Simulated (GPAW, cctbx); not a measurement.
# By hand: from a DFT structure factor to an extinction distance in Cu2O

Cu2O, Pn-3m (no. 224, origin choice 1), a = 4.3272 Å, b = 4.3272 Å, c = 4.3272 Å, α = 90.00°, β = 90.00°, γ = 90.00°.

```
atom  mult.    x    y    z
 Cu1      4  1/4  1/4  1/4
  O1      2    0    0    0
```

The start was typed in with rough parameters and relaxed.

A DFT run (GPAW, PBE, 550 eV, 5×5×5 k-points, Fermi–Dirac width 0.05 eV) gives the static X-ray structure factor of 011 as 12.829 e for the conventional cell; superposed free atoms give 12.412 e. **Problem.** Find the Fourier component V of the crystal potential and the two-beam extinction distance at 300 kV in both cases.

## Step 1: Geometry

The cell volume is Ω = 81.02 Å³ and d(011) = 3.0598 Å, so g = 1/d = 0.3268 Å⁻¹.

## Step 2: The nuclei

Electrons feel nuclei as well as electrons, so the nuclear charges are summed with the same phases.

Phase sums Σ exp(2πi h·x), turned so that the total is real and positive: Cu 0.000, O +2.000. Then F_Z = 29 × (0.000) + 8 × (+2.000) = 16.00 e. The electron term has the same sign for this reflection.

## Step 3: Mott–Bethe

Poisson's equation, term by term, gives V = (e/4πε₀)(F_Z − F)/(πΩg²), with e/4πε₀ = 14.3996 V Å.

The prefactor is 14.3996 × 3.0598²/(π × 81.02) = 0.52963 V per electron. Free atoms: (16.00 − 12.412) × 0.52963 = 1.900 V. Crystal: (16.00 − 12.829) × 0.52963 = 1.679 V. F changes by +3.36 % and V by -11.6 %: the same 0.42 e is measured against F_Z − F = 3.6 e in place of F = 12.4 e.

## Step 4: Extinction distance

In the two-beam case ξ = 1/(λU) with U = 2γm₀eV/h², that is ξ = 150.41 V Å²/(γλV).

At 300 kV, λ = 0.01969 Å and γ = 1.5871. Free atoms: ξ = 2533 Å. Crystal: ξ = 2866 Å. The thickness fringes go as sin²(πt/ξ), so the two patterns slip by a quarter of a period when t|1/ξ₁ − 1/ξ₀| = 1/4, at t ≈ 545 nm. Thermal motion, absorption and many-beam coupling, left out here, change a real pattern.

## Step 5: Answer

V(011) is 1.68 V against 1.90 V, and ξ is 2866 against 2533 Å. Limits: static atoms, two beams; no Hubbard U on Cu.

What the underlying runs cost (Cu2O), on shared hosts:

| program | run | level | atoms | k-mesh | cutoff | hardware | wall time |
| --- | --- | --- | --- | --- | --- | --- | --- |
| GPAW | relaxation | PBE | 6 | 5×5×5 | 900 eV | 8 MPI ranks of Arm Neoverse N1 | 44 s |
| GPAW | SCF and density | PBE | 6 | 5×5×5 | 550 eV | 8 MPI ranks of Arm Neoverse N1 | 24 s |
| cctbx | structure factors | – | – | – | – | 1 thread of Arm Neoverse N1 | 0.67 s |

Each time is that of one step. Some steps read the files of earlier runs, which need not all be listed here.

[Outputs are excerpts: Python notices, other lines and further rows are left out; steps that failed or that the build refused (PBEsol, TPSS) are not shown.]

[Logs are printed without paths, hosts, clocks, repeated set-up lines and the standing remarks that a program may print on its own settings, such as how far it seeks lower states.]
